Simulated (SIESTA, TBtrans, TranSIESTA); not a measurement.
# 5 layers of Pt in Au(100), on the host's in-plane sites (relaxed at zero bias, lead layers held): electron transport

Which level of theory is enough for the transmission of 5 layers of Pt in Au(100), on the host's in-plane sites (relaxed at zero bias, lead layers held)? The current runs along the third cell vector; the first and last atoms are layers of the leads.

Method: PBE, numerical atomic orbitals (DZP), PseudoDojo norm-conserving files converted to PSML; other levels are named step by step, in the first sound run; inputs show where later runs differ, in SIESTA 5.4.2, TranSIESTA 5.4.2 and TBtrans 5.4.2.

**1. The structure**

The cell holds 18 atoms: 13 Au and 5 Pt. Its edges and angles: a = 2.949 Å, b = 2.949 Å, c = 36.101 Å, α = 90.0°, β = 90.0°, γ = 90.0°. Regions: left electrode layer, 4 atoms (4 Au); scattering region, 10 atoms (5 Au and 5 Pt); right electrode layer, 4 atoms (4 Au). The structure's axis is c.

**2. Relaxation with the leads held**

The cell was put together by a script, and a conductance hangs on how the channel binds, so the channel relaxes first, in a cell of fixed length. The input lists the atoms that are held; the electrode layers are among them, since they must match the electrode run.

File RELAX.fdf:

```
SystemLabel RELAX
NumberOfAtoms 18
NumberOfSpecies 2
%block ChemicalSpeciesLabel
  1 79 Au
  2 78 Pt
%endblock ChemicalSpeciesLabel
LatticeConstant 1.0 Ang
%block LatticeVectors
  2.948635 0.000000 0.000000
  0.000000 2.948635 0.000000
  0.000000 0.000000 36.100792
%endblock LatticeVectors
AtomicCoordinatesFormat Ang
%block AtomicCoordinatesAndAtomicSpecies
  0.000000 0.000000 1.042500 1
  1.474318 1.474318 3.127500 1
  0.000000 0.000000 5.212500 1
  1.474318 1.474318 7.297500 1
  0.000000 0.000000 9.382500 1
  1.474318 1.474318 11.467500 1
  0.000000 0.000000 13.409579 2
  1.474318 1.474318 15.208738 2
  0.000000 0.000000 17.007896 2
  1.474318 1.474318 18.807055 2
  0.000000 0.000000 20.606213 2
  1.474318 1.474318 22.548292 1
  0.000000 0.000000 24.633292 1
  1.474318 1.474318 26.718292 1
  0.000000 0.000000 28.803292 1
  1.474318 1.474318 30.888292 1
  0.000000 0.000000 32.973292 1
  1.474318 1.474318 35.058292 1
%endblock AtomicCoordinatesAndAtomicSpecies
XC.Functional GGA
XC.Authors PBE
PAO.BasisSize DZP
PAO.EnergyShift 0.01 Ry
PAO.SplitNorm 0.15
Mesh.Cutoff 300 Ry
ElectronicTemperature 800 K
Spin non-polarized
MaxSCFIterations 100
SCF.MustConverge false
SCF.DM.Tolerance 0.0002
SCF.H.Tolerance 0.002 eV
SCF.Mixer.Method Pulay
SCF.Mixer.Weight 0.05
SCF.Mixer.History 10
WriteMullikenPop 1
%block kgrid.MonkhorstPack
  10 0 0 0.0
  0 10 0 0.0
  0 0 2 0.0
%endblock kgrid.MonkhorstPack
Diag.ParallelOverK true
MD.TypeOfRun Broyden
MD.Steps 40
MD.MaxForceTol 0.05 eV/Ang
MD.MaxDispl 0.15 Ang
Geometry.Must.Converge false
WriteForces true
WriteMDXmol true
%block Geometry.Constraints
  atom [1 -- 4]
  atom [15 -- 18]
%endblock Geometry.Constraints
```

The run is started by

```
OMP_NUM_THREADS=1 mpirun -n 4 siesta RELAX.fdf > relax.out
```

What it wrote:

```text
[set-up: chosen lines alone; mixer, timer, moment and ruler lines and repeats of a warning are left out throughout]
                           *  WELCOME TO SIESTA  *
reinit: Reading from file RELAX.fdf
reinit: System Label: RELAX
Semicore shell(s) with  8 electrons included in the valence for Au
Semicore shell(s) with  8 electrons included in the valence for Pt
%block PAO.Basis                 # Define Basis set
# WARNING: This information might be incomplete!
Au                    5                    # Species label, number of l-shells
 n=5   0   1                         # n, l, Nzeta
   2.437
   1.000
 n=6   0   2                         # n, l, Nzeta
   6.130      4.444
   1.000      1.000
 n=5   1   1                         # n, l, Nzeta
   2.867
   1.000
 n=6   1   1                         # n, l, Nzeta
   6.130
   1.000
 n=5   2   2                         # n, l, Nzeta
   4.668      3.122
   1.000      1.000
Pt                    5                    # Species label, number of l-shells
 n=5   0   1                         # n, l, Nzeta
   2.496
   1.000
 n=6   0   2                         # n, l, Nzeta
   6.393      4.658
   1.000      1.000
 n=5   1   1                         # n, l, Nzeta
   2.949
   1.000
 n=6   1   1                         # n, l, Nzeta
   6.393
   1.000
 n=5   2   2                         # n, l, Nzeta
   4.859      3.270
   1.000      1.000
%endblock PAO.Basis
siesta: System type = bulk
initatomlists: Number of atoms, orbitals, and projectors:     18   342   485
redata: Spin configuration                          = none
redata: Mesh Cutoff                                 =   300.0000 Ry
redata: Max. number of SCF Iter                     =      100
Total number of electrons:   337.000000
siesta: k-grid: Number of k-points = 116
  [ 1 -- 4 ]
  [ 15 -- 18 ]
                        Begin Broyden opt. move =      0
Attempting to read DM from file... Failed...
InitMesh: MESH = 32 x 32 x 384 = 393216
InitMesh: Mesh cutoff (required, used) =   300.000   312.702 Ry
[...]
iscf     Eharris(eV)        E_KS(eV)     FreeEng(eV)     dDmax    Ef(eV) dHmax(eV)
   scf:    1   -69927.020840   -70081.209337   -70081.362592  1.762632  0.465108 54.926993
   scf:    2   -60521.919897   -67128.071972   -67128.233084  2.696722  1.389191546.031566
   scf:    3   -70277.357887   -70127.483847   -70127.674404  2.767229  0.252342 22.302885
   scf:    4   -70139.570714   -70136.403204   -70136.584074  0.125509  0.014704 13.653592
   scf:    5   -70157.763652   -70155.161659   -70155.330600  0.450844 -1.097444 31.985032
   scf:    6   -70177.106795   -70169.679120   -70169.846271  0.189263 -1.557549 11.965441
   scf:    7   -70170.316255   -70170.313045   -70170.481044  0.023134 -1.586441  9.750328
   scf:    8   -70171.347885   -70171.340770   -70171.511470  0.038999 -1.642765  0.838147
   scf:    9   -70171.349849   -70171.358055   -70171.529669  0.015033 -1.655302  1.065502
   scf:   10   -70171.380164   -70171.379924   -70171.553006  0.020861 -1.673400  0.557472
   scf:   11   -70171.382482   -70171.388286   -70171.561798  0.010184 -1.677330  0.437103
   scf:   12   -70171.389052   -70171.390710   -70171.565754  0.009828 -1.696863  0.409468
[... 107 or more further cycles, with the geometry moves between them ...]
   scf:    4   -70173.137609   -70170.913090   -70171.093362  0.055709 -1.751565  6.886591
   scf:    5   -70171.207687   -70171.126266   -70171.306660  0.007239 -1.749161  5.467103
   scf:    6   -70171.461515   -70171.319817   -70171.500467  0.005987 -1.743563  3.153359
   scf:    7   -70171.413241   -70171.371140   -70171.551887  0.002718 -1.741080  2.180660
   scf:    8   -70171.408414   -70171.391069   -70171.571842  0.001825 -1.739597  1.690156
   scf:    9   -70171.427289   -70171.412775   -70171.593597  0.002940 -1.737069  0.852944
   scf:   10   -70171.421056   -70171.417564   -70171.598415  0.001127 -1.735890  0.477532
mix: Pulay -- inversion failed, > SVD [rank/size] 3 / 9
   scf:   11   -70171.420650   -70171.419720   -70171.600597  0.001097 -1.734856  0.127482
   scf:   12   -70171.419973   -70171.419957   -70171.600803  0.001131 -1.733704  0.017825
   scf:   13   -70171.419930   -70171.419952   -70171.600810  0.000230 -1.733645  0.016862
   scf:   14   -70171.419966   -70171.419960   -70171.600813  0.000093 -1.733598  0.003067
   scf:   15   -70171.419963   -70171.419962   -70171.600813  0.000022 -1.733589  0.000912
SCF Convergence by DM+H criterion
max |DM_out - DM_in|         :     0.0000224177
max |H_out - H_in|      (eV) :     0.0009118863
SCF cycle converged after 15 iterations
[...]
siesta: E_KS(eV) =           -70171.4200
[...]
Max    0.029291    constrained
[...]
outcoor: Relaxed atomic coordinates (Ang):
[...]
siesta: Final energy (eV):
siesta:  Band Struct. =  -11051.675682
siesta:       Kinetic =   20081.491373
siesta:       Hartree =   13097.244092
siesta:         Edftu =       0.000000
siesta:       Eso     =       0.000000
siesta:    Ext. field =       0.000000
siesta:         Exch. =  -11706.497967
siesta:         Corr. =    -732.323149
siesta:     Bulk bias =       0.000000
siesta:   Exch.-corr. =  -12438.821116
siesta:  Ion-electron =  -48404.719044
siesta:       Ion-ion =  -42506.615267
siesta:       Ekinion =       0.000000
siesta: D3 dispersion =       0.000000
siesta:         Total =  -70171.419962
siesta:         Fermi =      -1.733589
siesta: Atomic forces (eV/Ang):
siesta:      1    0.000001    0.000001   -0.009366
siesta:      2   -0.000224   -0.000224    0.009272
siesta:      3    0.000001    0.000001   -0.001023
siesta:      4   -0.000000   -0.000000   -0.125545
siesta:      5   -0.000000    0.000000    0.002675
siesta:      6    0.000000    0.000000    0.008808
siesta:      7   -0.000001   -0.000001   -0.011084
siesta:      8    0.000001    0.000001   -0.003610
siesta:      9   -0.000001   -0.000001   -0.006715
siesta:     10    0.000000    0.000000    0.017582
siesta:     11    0.000000    0.000000   -0.010658
siesta:     12   -0.000000   -0.000000    0.029291
siesta:     13   -0.000000    0.000000    0.025960
siesta:     14    0.000001    0.000000    0.020878
siesta:     15    0.000001    0.000001    0.060598
siesta:     16   -0.000001   -0.000001    0.000397
siesta:     17    0.000001    0.000001    0.000382
siesta:     18   -0.000000   -0.000000    0.000207
siesta: ----------------------------------------
siesta:    Tot   -0.000219   -0.000219    0.008050
[...]
WARNING: BASIS_ENTHALPY and BASIS_HARRIS_ENTHALPY files are deprecated. They will be removed in future releases.
[...]
Mulliken Atomic Populations:
Atom #   charge [q] valence [e]  Species
     1     0.000053   18.999947  Au
     2     0.000224   18.999776  Au
     3     0.001471   18.998529  Au
     4     0.001141   18.998859  Au
     5     0.004027   18.995973  Au
     6     0.050917   18.949083  Au
     7    -0.044028   18.044028  Pt
     8    -0.013615   18.013615  Pt
     9    -0.000284   18.000284  Pt
    10    -0.013294   18.013294  Pt
    11    -0.044617   18.044617  Pt
    12     0.050763   18.949237  Au
    13     0.005769   18.994231  Au
    14     0.000455   18.999545  Au
    15     0.000300   18.999700  Au
    16     0.000827   18.999173  Au
    17     0.000083   18.999917  Au
    18    -0.000191   19.000191  Au
--------------------
 Total     0.000000
[...]
Job completed
Job completed
```

Wall time 12 min (4 MPI ranks of Arm Neoverse V1, shared host); peak memory 0.93 GiB.

Relaxation path:

```
step  energy less that of the first step (eV)
   1                                   0.0000
   2                                  -0.0056
   3                                  -0.0145
   4                                  -0.0174
   5                                  -0.0181
   6                                  -0.0217
   7                                  -0.0218
```

The atoms that moved most (Å):

```
atom     dx     dy      dz  length
 Au6  0.000  0.000  -0.067   0.067
Au12  0.000  0.000   0.065   0.065
 Pt7  0.000  0.000  -0.045   0.045
Pt11  0.000  0.000   0.044   0.044
Au13  0.000  0.000   0.033   0.033
 Au5  0.000  0.000  -0.030   0.030
Au14  0.000  0.000   0.014   0.014
 Pt8  0.000  0.000  -0.010   0.010
```

The relaxed structure:

```xyz
18
Lattice="2.9486 0.0000 0.0000 0.0000 2.9486 0.0000 0.0000 0.0000 36.1008" Properties=species:S:1:pos:R:3 pbc="T T T"
Au    0.0000    0.0000    1.0425
Au    1.4743    1.4743    3.1275
Au    0.0000    0.0000    5.2125
Au    1.4743    1.4743    7.2975
Au    0.0000    0.0000    9.3529
Au    1.4743    1.4743   11.4002
Pt    0.0000    0.0000   13.3642
Pt    1.4743    1.4743   15.1989
Pt    0.0000    0.0000   17.0064
Pt    1.4743    1.4743   18.8141
Pt    0.0000    0.0000   20.6506
Au    1.4743    1.4743   22.6136
Au    0.0000    0.0000   24.6662
Au    1.4743    1.4743   26.7321
Au    0.0000    0.0000   28.8033
Au    1.4743    1.4743   30.8883
Au    0.0000    0.0000   32.9733
Au    1.4743    1.4743   35.0583
```

Numbers from this step:

* free energy: -70171.6008 eV
* Fermi energy: -1.734 eV
* orbitals: 342
* largest force component on a free atom: 0.02929 eV/Å
* geometry steps: 8

The path lists 7 of the run's 8 geometries; the energy of the last one is missing from the table. From the first geometry to the last the energy changes by -0.0221 eV.

**3. Bulk run of the lead**

This step: PBE, numerical atomic orbitals (DZP), PseudoDojo norm-conserving files converted to PSML; periodic bulk run (SIESTA 5.4.2).

System of this step: principal layer of the lead. The cell holds 4 atoms: 4 Au. Its edges and angles: a = 2.949 Å, b = 2.949 Å, c = 8.340 Å, α = 90.0°, β = 90.0°, γ = 90.0°. The structure's axis is c.

The half-infinite leads enter through self-energies, which come from the Hamiltonian of one bulk principal layer. This run also gives the lead's Fermi level, to which the junction is matched.

File ELEC.fdf:

```
SystemLabel ELEC
NumberOfAtoms 4
NumberOfSpecies 2
%block ChemicalSpeciesLabel
  1 79 Au
  2 78 Pt
%endblock ChemicalSpeciesLabel
LatticeConstant 1.0 Ang
%block LatticeVectors
  2.948635 0.000000 0.000000
  0.000000 2.948635 0.000000
  0.000000 0.000000 8.340000
%endblock LatticeVectors
AtomicCoordinatesFormat Ang
%block AtomicCoordinatesAndAtomicSpecies
  0.000000 0.000000 1.042500 1
  1.474318 1.474318 3.127500 1
  0.000000 0.000000 5.212500 1
  1.474318 1.474318 7.297500 1
%endblock AtomicCoordinatesAndAtomicSpecies
XC.Functional GGA
XC.Authors PBE
PAO.BasisSize DZP
PAO.EnergyShift 0.01 Ry
PAO.SplitNorm 0.15
Mesh.Cutoff 300 Ry
ElectronicTemperature 300 K
Spin non-polarized
MaxSCFIterations 200
SCF.MustConverge true
SCF.DM.Tolerance 0.0001
SCF.H.Tolerance 0.001 eV
SCF.Mixer.Method Pulay
SCF.Mixer.Weight 0.05
SCF.Mixer.History 10
WriteMullikenPop 1
%block kgrid.MonkhorstPack
  10 0 0 0.0
  0 10 0 0.0
  0 0 12 0.0
%endblock kgrid.MonkhorstPack
Diag.ParallelOverK true
TS.HS.Save true
TS.DE.Save true
```

The run is started by

```
OMP_NUM_THREADS=1 mpirun -n 4 siesta ELEC.fdf > dzp.lead.out
```

What it wrote:

```text
[set-up: chosen lines alone; mixer, timer, moment and ruler lines and repeats of a warning are left out throughout]
                           *  WELCOME TO SIESTA  *
reinit: Reading from file ELEC.fdf
reinit: System Label: ELEC
Semicore shell(s) with  8 electrons included in the valence for Au
Semicore shell(s) with  8 electrons included in the valence for Pt
%block PAO.Basis                 # Define Basis set
# WARNING: This information might be incomplete!
Au                    5                    # Species label, number of l-shells
 n=5   0   1                         # n, l, Nzeta
   2.437
   1.000
 n=6   0   2                         # n, l, Nzeta
   6.130      4.444
   1.000      1.000
 n=5   1   1                         # n, l, Nzeta
   2.867
   1.000
 n=6   1   1                         # n, l, Nzeta
   6.130
   1.000
 n=5   2   2                         # n, l, Nzeta
   4.668      3.122
   1.000      1.000
Pt                    5                    # Species label, number of l-shells
 n=5   0   1                         # n, l, Nzeta
   2.496
   1.000
 n=6   0   2                         # n, l, Nzeta
   6.393      4.658
   1.000      1.000
 n=5   1   1                         # n, l, Nzeta
   2.949
   1.000
 n=6   1   1                         # n, l, Nzeta
   6.393
   1.000
 n=5   2   2                         # n, l, Nzeta
   4.859      3.270
   1.000      1.000
%endblock PAO.Basis
siesta: System type = bulk
initatomlists: Number of atoms, orbitals, and projectors:      4    76   100
redata: Spin configuration                          = none
redata: Mesh Cutoff                                 =   300.0000 Ry
redata: Max. number of SCF Iter                     =      200
Total number of electrons:    76.000000
siesta: k-grid: Number of k-points = 660
Attempting to read DM from file... Failed...
InitMesh: MESH = 32 x 32 x 90 = 92160
InitMesh: Mesh cutoff (required, used) =   300.000   321.851 Ry
[...]
iscf     Eharris(eV)        E_KS(eV)     FreeEng(eV)     dDmax    Ef(eV) dHmax(eV)
   scf:    1   -16092.784867   -16112.467434   -16112.471942  1.787945  0.631340 12.001559
   scf:    2   -16118.298302   -16115.436039   -16115.440260  0.102286  0.353362 10.620249
   scf:    3   -16130.434177   -16125.903196   -16125.906714  0.648263 -1.442355  0.136045
   scf:    4   -16125.871098   -16125.890259   -16125.893683  0.018762 -1.513485  0.258978
   scf:    5   -16125.912508   -16125.904945   -16125.908507  0.017784 -1.565467  0.027566
   scf:    6   -16125.903676   -16125.904481   -16125.908062  0.004289 -1.556071  0.050522
   scf:    7   -16125.905256   -16125.904973   -16125.908539  0.003198 -1.553857  0.006355
   scf:    8   -16125.904980   -16125.904977   -16125.908543  0.000300 -1.554951  0.000699
mix: Pulay -- inversion failed, > SVD [rank/size] 3 / 7
   scf:    9   -16125.904978   -16125.904977   -16125.908543  0.000038 -1.555093  0.000080
SCF Convergence by DM+H criterion
max |DM_out - DM_in|         :     0.0000380481
max |H_out - H_in|      (eV) :     0.0000799936
SCF cycle converged after 9 iterations
[...]
siesta: E_KS(eV) =           -16125.9050
[...]
Max    0.005074    constrained
[...]
siesta: Final energy (eV):
siesta:  Band Struct. =   -2503.349806
siesta:       Kinetic =    4621.134144
siesta:       Hartree =    2960.153385
siesta:         Edftu =       0.000000
siesta:       Eso     =       0.000000
siesta:    Ext. field =       0.000000
siesta:         Exch. =   -2668.231951
siesta:         Corr. =    -164.988900
siesta:     Bulk bias =       0.000000
siesta:   Exch.-corr. =   -2833.220852
siesta:  Ion-electron =  -11011.815154
siesta:       Ion-ion =   -9862.156501
siesta:       Ekinion =       0.000000
siesta: D3 dispersion =       0.000000
siesta:         Total =  -16125.904977
siesta:         Fermi =      -1.555093
[...]
WARNING: BASIS_ENTHALPY and BASIS_HARRIS_ENTHALPY files are deprecated. They will be removed in future releases.
[...]
Mulliken Atomic Populations:
Atom #   charge [q] valence [e]  Species
     1    -0.000000   19.000000  Au
     2     0.000000   19.000000  Au
     3    -0.000000   19.000000  Au
     4     0.000000   19.000000  Au
--------------------
 Total    -0.000000
[...]
Job completed
Job completed
```

Wall time 11 s (4 MPI ranks); peak memory 0.68 GiB.

Numbers from this step:

```
free energy                                    : -16125.9085 eV
Fermi energy                                   : -1.555 eV
orbitals                                       : 76
largest coupling past the next principal layer : 0 eV
```

SIESTA lists orbital radii in bohr. The longest on the lead's atoms, 6.13 bohr, is 3.24 Å, so two such orbitals overlap up to 6.49 Å; the nearest atoms of layers two apart are 10.63 Å apart. The projectors of the pseudopotentials let the Hamiltonian reach a little farther than the overlap.

The open system couples each principal layer to its neighbours alone. The stored Hamiltonian has no element past the next layer.

(Part 1 of 5 ends here.)

[Logs are printed without paths, hosts, clocks, repeated set-up lines and the standing remarks that a program may print on its own settings, such as how far it seeks lower states.]

[Hosts, paths, dates, database ids (printed as entryN), source tags and the programs' standing remarks are cut or masked in the printed files.]

[The hand estimate by Mott's formula is printed only where it lies within 25 % of the full integral.]
